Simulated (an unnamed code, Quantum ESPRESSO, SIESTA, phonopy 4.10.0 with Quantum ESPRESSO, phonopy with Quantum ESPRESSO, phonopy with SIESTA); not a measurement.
## KAl3 (Fm-3m): what a setting does to phonons from forces: force constants by phonopy, Quantum ESPRESSO PBEsol (own cell)

phonopy 4.10.0 with Quantum ESPRESSO 7.5; DFT PBEsol, plane waves, GBRV ultrasoft pseudopotentials.

The structure was built from a prototype and need not be the compound's stable phase.

It takes space group Fm-3m (No. 225, cubic). The conventional cell has a = 6.966 Å, b = 6.966 Å, c = 6.966 Å, α = 90.00°, β = 90.00°, γ = 90.00°. Nearest to K lie 8 Al at 3.02 Å. Al has 8 Al at 3.02 Å nearest. Al has 4 Al at 3.02 Å and 4 K at 3.02 Å nearest. Farther neighbours are not listed.

Worked out from the results:

```yaml
highest_optical_zone_centre_mode_no_lo_to_term: 251.2 cm⁻¹
lowest_optical_zone_centre_mode: 148.2 cm⁻¹
```

No LO-TO term; unit eigenvectors of the mass-weighted matrix. The modes at Γ (shares of kinetic energy by element, %):

```csv
mode,frequency (cm⁻¹),symmetry,K %,Al %
1,0.0,T1u,33,67
2,0.0,T1u,33,67
3,0.0,T1u,33,67
4,148.2,T2g,0,100
5,148.2,T2g,0,100
6,148.2,T2g,0,100
7,176.0,T1u,11,89
8,176.0,T1u,11,89
9,176.0,T1u,11,89
10,251.2,T1u,57,43
11,251.2,T1u,57,43
12,251.2,T1u,57,43
```

Displacements in mode 6 (148.2 cm⁻¹), the largest set to 1:
```
K1   0.00  0.00  0.00
Al2  0.00  0.00  0.00
Al3  0.30  1.00  0.08
Al4 -0.30 -1.00 -0.08
```

Displacements in mode 12 (251.2 cm⁻¹), the largest set to 1:
```
K1   0.00 -0.10  1.00
Al2  0.00  0.00  0.04
Al3  0.00  0.07 -0.75
Al4  0.00  0.07 -0.75
```

The lowest optical mode at Γ lies at 148 cm⁻¹.

Q: Write an input that reproduces this.

The system, level and task follow from the heading and the kind of results. Meshes, cutoffs and thresholds can't be read from the results; these are the ones that the run used.

Input file phonons.py:

```python
import numpy as np
import phonopy

ph = phonopy.load('phonopy_disp.yaml', produce_fc=False, is_nac=False)
f = np.load('forces.npy')
ph.forces = f - f.mean(axis=1, keepdims=True)
ph.produce_force_constants()
ph.symmetrize_force_constants()
ph.run_qpoints([[0, 0, 0]])
print('THz', np.round(ph.qpoints.frequencies[0], 3))
ph.set_irreps([0, 0, 0], degeneracy_tolerance=0.05)
ph.show_irreps()
```

Run with:

```bash
python phonons.py
```

Measured cost: 8.5 min on 2 threads of Intel Xeon at 2.50GHz (Skylake/Cascade Lake), shared host (Quantum ESPRESSO, forces on displaced supercells, PBEsol, KAl3, 4 atoms, k-mesh 10×10×10, supercell 1×1×1).

[Host names and launcher messages were left out of these logs when they were recorded.]

[Logs are printed without paths, hosts, clocks, repeated set-up lines and the standing remarks that a program may print on its own settings, such as how far it seeks lower states.]

[Hosts, paths, dates, database ids (printed as entryN), source tags and the programs' standing remarks are cut or masked in the printed files.]
